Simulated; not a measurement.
## Gaps and forces of fluorite-type ZrO2, displaced supercell (96 atoms) up the ladder of functionals

Wanted: a ladder of functionals for fluorite-type ZrO2, displaced supercell (96 atoms) at one geometry.

Program: an electronic-structure code. Level of theory: Kohn-Sham DFT, PBE, PAW (set soft_2), plane waves. Results are calculated unless marked as measured.

Report form: the programs' logs are mostly left out.

### Step 1. The structure

The cell holds 96 atoms: 32 Zr and 64 O. Its edges and angles: a = 10.140 Å, b = 10.140 Å, c = 10.140 Å, α = 90.0°, β = 90.0°, γ = 90.0°. It derives from ZrO2 (fluorite-type), repeated 2×2×2. Fluorite-type ZrO2 (a = 5.07 Å), 2 x 2 x 2 conventional cells; every coordinate displaced by a Gaussian of 0.09 Å.

What the set-up can't give: Sampling is at Γ alone, for a cell whose shortest periodic width is 10 Å.

### Step 2. Plane-wave single point

This run is the reference for what follows, at a cutoff of 420 eV.

Contents of input.yaml:

```yaml
crystal:
  lattice:
    - [10.14, 0.0, 0.0]
    - [0.0, 10.14, 0.0]
    - [0.0, 0.0, 10.14]
  atoms:
    - { symbol: Zr, position: [0.00059, 0.01395, 0.99589] }
    - { symbol: O, position: [0.11737, 0.11526, 0.12058] }
    - { symbol: O, position: [0.37827, 0.36956, 0.36698] }
    - { symbol: Zr, position: [0.02686, 0.24258, 0.24635] }
    - { symbol: O, position: [0.13801, 0.37394, 0.36507] }
    - { symbol: O, position: [0.38019, 0.12337, 0.13419] }
    - { symbol: Zr, position: [0.25361, 0.99122, 0.26076] }
    - { symbol: O, position: [0.37991, 0.13854, 0.3686] }
    - { symbol: O, position: [0.12199, 0.38044, 0.11884] }
    - { symbol: Zr, position: [0.24379, 0.24771, 0.99158] }
    - { symbol: O, position: [0.38138, 0.36922, 0.13493] }
    - { symbol: O, position: [0.11426, 0.11781, 0.37172] }
    - { symbol: Zr, position: [0.00988, 0.00687, 0.5077] }
    - { symbol: O, position: [0.11869, 0.1268, 0.63302] }
    - { symbol: O, position: [0.36417, 0.35828, 0.87164] }
    - { symbol: Zr, position: [0.99058, 0.24106, 0.74115] }
    - { symbol: O, position: [0.13089, 0.37823, 0.86558] }
    - { symbol: O, position: [0.37884, 0.12023, 0.60801] }
    - { symbol: Zr, position: [0.25532, 0.98746, 0.74612] }
    - { symbol: O, position: [0.35047, 0.12629, 0.86297] }
    - { symbol: O, position: [0.1324, 0.37438, 0.61792] }
    - { symbol: Zr, position: [0.25582, 0.26288, 0.48474] }
    - { symbol: O, position: [0.36758, 0.38719, 0.62255] }
    - { symbol: O, position: [0.10909, 0.11573, 0.86756] }
    - { symbol: Zr, position: [0.00379, 0.49818, 0.00805] }
    - { symbol: O, position: [0.12349, 0.59089, 0.12067] }
    - { symbol: O, position: [0.36456, 0.87482, 0.37159] }
    - { symbol: Zr, position: [0.00305, 0.74683, 0.24302] }
    - { symbol: O, position: [0.11131, 0.88508, 0.38157] }
    - { symbol: O, position: [0.39165, 0.62494, 0.11681] }
    - { symbol: Zr, position: [0.25429, 0.50377, 0.24324] }
    - { symbol: O, position: [0.38208, 0.6157, 0.36259] }
    - { symbol: O, position: [0.12713, 0.86492, 0.13754] }
    - { symbol: Zr, position: [0.24326, 0.75695, 0.01293] }
    - { symbol: O, position: [0.35838, 0.87829, 0.12438] }
    - { symbol: O, position: [0.12355, 0.62185, 0.37736] }
    - { symbol: Zr, position: [0.99885, 0.50165, 0.50396] }
    - { symbol: O, position: [0.12674, 0.61266, 0.6132] }
    - { symbol: O, position: [0.35502, 0.88526, 0.88495] }
    - { symbol: Zr, position: [0.0056, 0.75927, 0.74474] }
    - { symbol: O, position: [0.11438, 0.88059, 0.86643] }
    - { symbol: O, position: [0.35676, 0.63302, 0.60922] }
    - { symbol: Zr, position: [0.24689, 0.49681, 0.75063] }
    - { symbol: O, position: [0.36731, 0.62195, 0.87814] }
    - { symbol: O, position: [0.12535, 0.88647, 0.62495] }
    - { symbol: Zr, position: [0.24889, 0.74137, 0.50254] }
    - { symbol: O, position: [0.38034, 0.86351, 0.64482] }
    - { symbol: O, position: [0.12362, 0.62636, 0.88316] }
    - { symbol: Zr, position: [0.52014, 0.00996, 0.01344] }
    - { symbol: O, position: [0.62416, 0.12731, 0.11566] }
    - { symbol: O, position: [0.86678, 0.37734, 0.38256] }
    - { symbol: Zr, position: [0.48624, 0.2426, 0.24611] }
    - { symbol: O, position: [0.62655, 0.3656, 0.36452] }
    - { symbol: O, position: [0.87972, 0.13398, 0.12344] }
    - { symbol: Zr, position: [0.74706, 0.00547, 0.24257] }
    - { symbol: O, position: [0.87029, 0.11768, 0.37112] }
    - { symbol: O, position: [0.62209, 0.37634, 0.13944] }
    - { symbol: Zr, position: [0.76059, 0.25013, 0.00501] }
    - { symbol: O, position: [0.88216, 0.3655, 0.12367] }
    - { symbol: O, position: [0.62143, 0.12918, 0.38478] }
    - { symbol: Zr, position: [0.51097, 0.00791, 0.49567] }
    - { symbol: O, position: [0.61701, 0.12663, 0.62592] }
    - { symbol: O, position: [0.87004, 0.38379, 0.88362] }
    - { symbol: Zr, position: [0.49785, 0.24885, 0.72954] }
    - { symbol: O, position: [0.62762, 0.37434, 0.87164] }
    - { symbol: O, position: [0.86953, 0.11041, 0.62934] }
    - { symbol: Zr, position: [0.74132, 0.99864, 0.76568] }
    - { symbol: O, position: [0.90138, 0.13235, 0.87361] }
    - { symbol: O, position: [0.63552, 0.37469, 0.6239] }
    - { symbol: Zr, position: [0.78413, 0.25749, 0.50004] }
    - { symbol: O, position: [0.87871, 0.36817, 0.61708] }
    - { symbol: O, position: [0.64152, 0.12313, 0.88719] }
    - { symbol: Zr, position: [0.49532, 0.49734, 0.98715] }
    - { symbol: O, position: [0.62669, 0.61068, 0.13334] }
    - { symbol: O, position: [0.86876, 0.88436, 0.36136] }
    - { symbol: Zr, position: [0.49924, 0.73622, 0.25057] }
    - { symbol: O, position: [0.60647, 0.85486, 0.3731] }
    - { symbol: O, position: [0.87752, 0.63522, 0.12516] }
    [... 12 atom lines left out ...]
    - { symbol: Zr, position: [0.7509, 0.48468, 0.75272] }
    - { symbol: O, position: [0.86143, 0.62467, 0.89247] }
    - { symbol: O, position: [0.63615, 0.86302, 0.60768] }
    - { symbol: Zr, position: [0.75098, 0.74208, 0.48945] }
    - { symbol: O, position: [0.88057, 0.86903, 0.62233] }
    - { symbol: O, position: [0.62333, 0.63253, 0.87765] }
kpoints:
  mp_grid: { grid: [1, 1, 1] }
hamiltonian:
  xc: pbe
scf:
  occupations: { method: fermi_dirac, width: 0.025 }
output:
  forces: true
  stress: true
  populations: true
  dos:
    method: { smearing: { sigma: 0.08 } }
    de: 0.1
    projected: { site_lists: { O: [O], Zr: [Zr] } }
  eigenvalues: true
  write_density: true
  write_potential: true
  volumetric_format: npy
```

Command:

```sh
$ dft run input.yaml --threads 4 --pin off --max-ram 8192MiB --backend cpu --events-out ev --progress --plain --runs-dir out
```

It took 27 s on 4 threads of Arm Neoverse V2, shared host; peak memory 1.6 GiB.

Numbers from this run:

| Property | Result |
| --- | --- |
| free energy | -170342.8557 eV |
| free energy per atom | -1774.4047 eV/atom |
| SCF cycles | 10 |
| pressure | 15.73 GPa |
| r.m.s. force component | 1.629 eV/Å |
| longest force | 7.573 eV/Å |
| Fermi energy | 14.16 eV |
| gap (highest filled to lowest empty level) | 2.63 eV |
| spilling of the projection | 0.004426 |

The r.m.s. force component of 1.6 eV/Å and the pressure of 16 GPa set the scale for the differences below.

### Step 3. Functional HSE06

HSE06 mixes in a quarter of exact exchange at short range, which counters self-interaction, at a higher cost.

This step: Kohn-Sham DFT, HSE06, PAW (set soft_2), plane waves.

Changes to input.yaml since step 2:

```diff
@@ -10,3 +10,3 @@
 hamiltonian:
-  xc: pbe
+  xc: hse06
 scf:
@@ -22,4 +22 @@
   eigenvalues: true
-  write_density: true
-  write_potential: true
-  volumetric_format: npy
```

Elapsed: 6.2 min, on 4 threads; peak memory 4.2 GiB.

The program notes that the exchange threshold is loose for the stress and the SCF threshold is loose for the stress.

Forces differ from the reference by 109 meV/Å r.m.s., 6.7 % of their size; the pressure by -6.7 GPa and the gap by +1.4 eV. It took 6.2 min and 20 cycles; the reference's time can't be set against it, since the two runs asked for unlike analyses.

Numbers from this run:

- free energy: -170413.3290 eV
- free energy per atom: -1775.1388 eV/atom
- SCF cycles: 20
- pressure: 9.071 GPa
- r.m.s. force component: 1.701 eV/Å
- longest force: 7.892 eV/Å
- Fermi energy: 13.94 eV
- gap (highest filled to lowest empty level): 4.058 eV
- spilling of the projection: 0.005016

Length of the force by element:

| element | coordination | atoms | mean length of the force (eV/Å) | spread | least | most |
| --- | --- | --- | --- | --- | --- | --- |
| O | all | 64 | 2.53 | 1.17 | 0.879 | 6.43 |
| Zr | all | 32 | 2.93 | 1.39 | 0.800 | 7.89 |

Löwdin charges by element (they lack the spilled electrons, 0.040 e an atom on average):

| element | coordination | atoms | mean charge (e) | spread | least | most |
| --- | --- | --- | --- | --- | --- | --- |
| O | all | 64 | -0.737 | 0.0297 | -0.810 | -0.669 |
| Zr | all | 32 | 1.59 | 0.0305 | 1.52 | 1.65 |

Density of states as counts of states in windows of 1 eV (from the Fermi level), total and the larger projections:

| from (eV) | to (eV) | total | O p | Zr d |
| --- | --- | --- | --- | --- |
| -14 | -10 | 0.0 | 0.0 | 0.0 |
| -10 | -9 | 6.0 | 4.0 | 1.5 |
| -9 | -8 | 34.8 | 24.9 | 8.4 |
| -8 | -7 | 66.9 | 48.4 | 15.9 |
| -7 | -6 | 63.2 | 49.7 | 9.5 |
| -6 | -5 | 74.8 | 63.3 | 7.2 |
| -5 | -4 | 57.0 | 49.4 | 5.3 |
| -4 | -3 | 51.4 | 46.9 | 3.1 |
| -3 | -2 | 29.7 | 27.9 | 1.1 |
| -2 | -1 | 0.2 | 0.2 | 0.0 |
| -1 | 1 | 0.0 | 0.0 | 0.0 |
| 1 | 2 | 1.8 | 0.2 | 1.4 |
| 2 | 3 | 38.0 | 3.2 | 33.6 |
| 3 | 4 | 59.4 | 5.4 | 52.1 |
| 4 | 5 | 45.3 | 5.0 | 36.0 |

The curve was stored every 0.10 eV, coarse against its broadening of 0.08 eV, so these counts are rough.

Between -26 and -14 eV lie 128 more states.

The stored curve holds about 512 of the 768 electrons; the rest, give or take the few that broadening carries across the Fermi level, lie in deeper levels below its range.

The levels nearest the highest filled one (over half full), pooled over k-points and spins:

| level less the highest filled one (eV) | occupation |
| --- | --- |
| -0.441 | 2 |
| -0.378 | 2 |
| -0.297 | 2 |
| -0.210 | 2 |
| -0.0569 | 2 |
| 0 | 2 |
| 4.06 | 0 |
| 4.12 | 0 |
| 4.22 | 0 |
| 4.34 | 0 |
| 4.37 | 0 |
| 4.45 | 0 |

### Step 4. Functional r2SCAN (500 eV)

The meta-GGA r2SCAN uses the kinetic energy density as well as the density and its gradient. Besides, the cutoff goes from 420 to 500 eV.

This step: Kohn-Sham DFT, r2SCAN, PAW (set soft_2), plane waves.

Changes to input.yaml since step 3:

```diff
@@ -10,3 +10,3 @@
 hamiltonian:
-  xc: hse06
+  xc: r2scan
 scf:
```

Run time: 43 s. Hardware: 4 threads; peak memory 3.1 GiB; 2.8 min of CPU time.

Forces differ from the reference by 83 meV/Å r.m.s., 5.1 % of their size; the pressure by -3.6 GPa and the gap by +0.38 eV. It took 43 s and 9 cycles; the reference's time can't be set against it, since the two runs asked for unlike analyses.

### Step 5. Functional LDA

LDA has no gradient correction and tends to overbind.

This step: Kohn-Sham DFT, LDA, PAW (set soft_2), plane waves.

Changes to input.yaml since step 4:

```diff
@@ -10,3 +10,3 @@
 hamiltonian:
-  xc: r2scan
+  xc: lda
 scf:
```

Run time: 23 s. Hardware: 4 threads; peak memory 1.5 GiB; 88 s of CPU time.

Forces differ from the reference by 89 meV/Å r.m.s., 5.4 % of their size; the pressure by -13 GPa and the gap by -0.099 eV.

### Step 6. Functional PBE0

PBE0 mixes in a quarter of exact exchange at all ranges.

This step: Kohn-Sham DFT, PBE0, PAW (set soft_2), plane waves.

Changes to input.yaml since step 5:

```diff
@@ -10,3 +10,3 @@
 hamiltonian:
-  xc: lda
+  xc: pbe0
 scf:
```

Run time: 6.4 min. Hardware: 4 threads; peak memory 4.2 GiB; 25 min of CPU time.

Forces differ from the reference by 113 meV/Å r.m.s., 6.9 % of their size; the pressure by -6.5 GPa and the gap by +2.2 eV. It took 6.4 min and 20 cycles; the reference's time can't be set against it, since the two runs asked for unlike analyses.

### Step 7. Functional PBEsol

PBEsol restores the gradient expansion of exchange for slowly varying densities and usually gives shorter bonds in solids than PBE.

This step: Kohn-Sham DFT, PBEsol, PAW (set soft_2), plane waves.

Changes to input.yaml since step 6:

```diff
@@ -10,3 +10,3 @@
 hamiltonian:
-  xc: pbe0
+  xc: pbesol
 scf:
```

Wall time 24 s (4 threads); peak memory 1.6 GiB.

Forces differ from the reference by 54 meV/Å r.m.s., 3.3 % of their size; the pressure by -7.6 GPa and the gap by -0.060 eV.

### Step 8. Functional B3LYP

B3LYP mixes in a fifth of exact exchange at all ranges, with LYP correlation.

This step: Kohn-Sham DFT, B3LYP, PAW (set soft_2), plane waves.

Changes to input.yaml since step 7:

```diff
@@ -10,3 +10,3 @@
 hamiltonian:
-  xc: pbesol
+  xc: b3lyp
 scf:
```

Wall time 6.3 min (4 threads); peak memory 4.2 GiB.

Forces differ from the reference by 139 meV/Å r.m.s., 8.5 % of their size; the pressure by +0.64 GPa and the gap by +1.8 eV. It took 6.3 min and 22 cycles; the reference's time can't be set against it, since the two runs asked for unlike analyses.

### Step 9. Changed: scf.occupations.width = 0.3

Changed here: scf.occupations.width = 0.3.

This step: Kohn-Sham DFT, PBE, PAW (set soft_2), plane waves.

input.yaml, the sections that differ from step 8:

```yaml
hamiltonian:
  xc: pbe
scf:
  occupations: { method: fermi_dirac, width: 0.3 }
output:
  forces: true
  stress: true
  populations: true
  dos:
    method: { smearing: { sigma: 0.1 } }
    de: 0.1
    projected: { site_lists: { O: [O], Zr: [Zr] } }
  eigenvalues: true
# crystal, kpoints: as in step 8
```

It took 26 s on 4 threads; peak memory 1.7 GiB; 98 s of CPU time.

Forces differ from the reference by 23 meV/Å r.m.s., 1.4 % of their size; the energy by -0.87 meV/atom, the pressure by +0.062 GPa and the gap by +0.052 eV.

### Step 10. All settings compared

Differences are against the plane-wave reference (Kohn-Sham DFT, PBE, PAW (set soft_2), plane waves), whose r.m.s. force component is 1.63 eV/Å. Energies are set beside the reference only for runs with its functional, potentials and electron count. Times are for 4 threads of Arm Neoverse V2, shared host. The reference's time includes grids, which some other runs skip.

| run | Δ force, r.m.s. (meV/Å) | share of r.m.s. force (%) | Δ energy (meV/atom) | Δ pressure (GPa) | Δ gap (eV) | cycles | time | host memory (GiB) |
| --- | --- | --- | --- | --- | --- | --- | --- | --- |
| reference | - | - | - | - | - | 10 | 27 s | 1.6 |
| functional HSE06 | 109 | 6.71 | - | -6.66 | 1.43 | 20 | 6.2 min | 4.2 |
| functional r2SCAN (500 eV) | 82.7 | 5.07 | - | -3.58 | 0.376 | 9 | 43 s | 3.1 |
| functional LDA | 88.7 | 5.45 | - | -13.4 | -0.0989 | 10 | 23 s | 1.5 |
| functional PBE0 | 113 | 6.92 | - | -6.53 | 2.19 | 20 | 6.4 min | 4.2 |
| functional PBEsol | 54.1 | 3.32 | - | -7.62 | -0.0596 | 10 | 24 s | 1.6 |
| functional B3LYP | 139 | 8.52 | - | 0.642 | 1.78 | 22 | 6.3 min | 4.2 |
| scf.occupations.width = 0.3 | 22.7 | 1.39 | -0.868 | 0.0622 | 0.0524 | 10 | 26 s | 1.7 |

(Part 1 of 2 ends here.)

[Logs are printed without paths, hosts, clocks, repeated set-up lines and the standing remarks that a program may print on its own settings, such as how far it seeks lower states.]

[Hosts, paths, dates, database ids (printed as entryN), source tags and the programs' standing remarks are cut or masked in the printed files.]
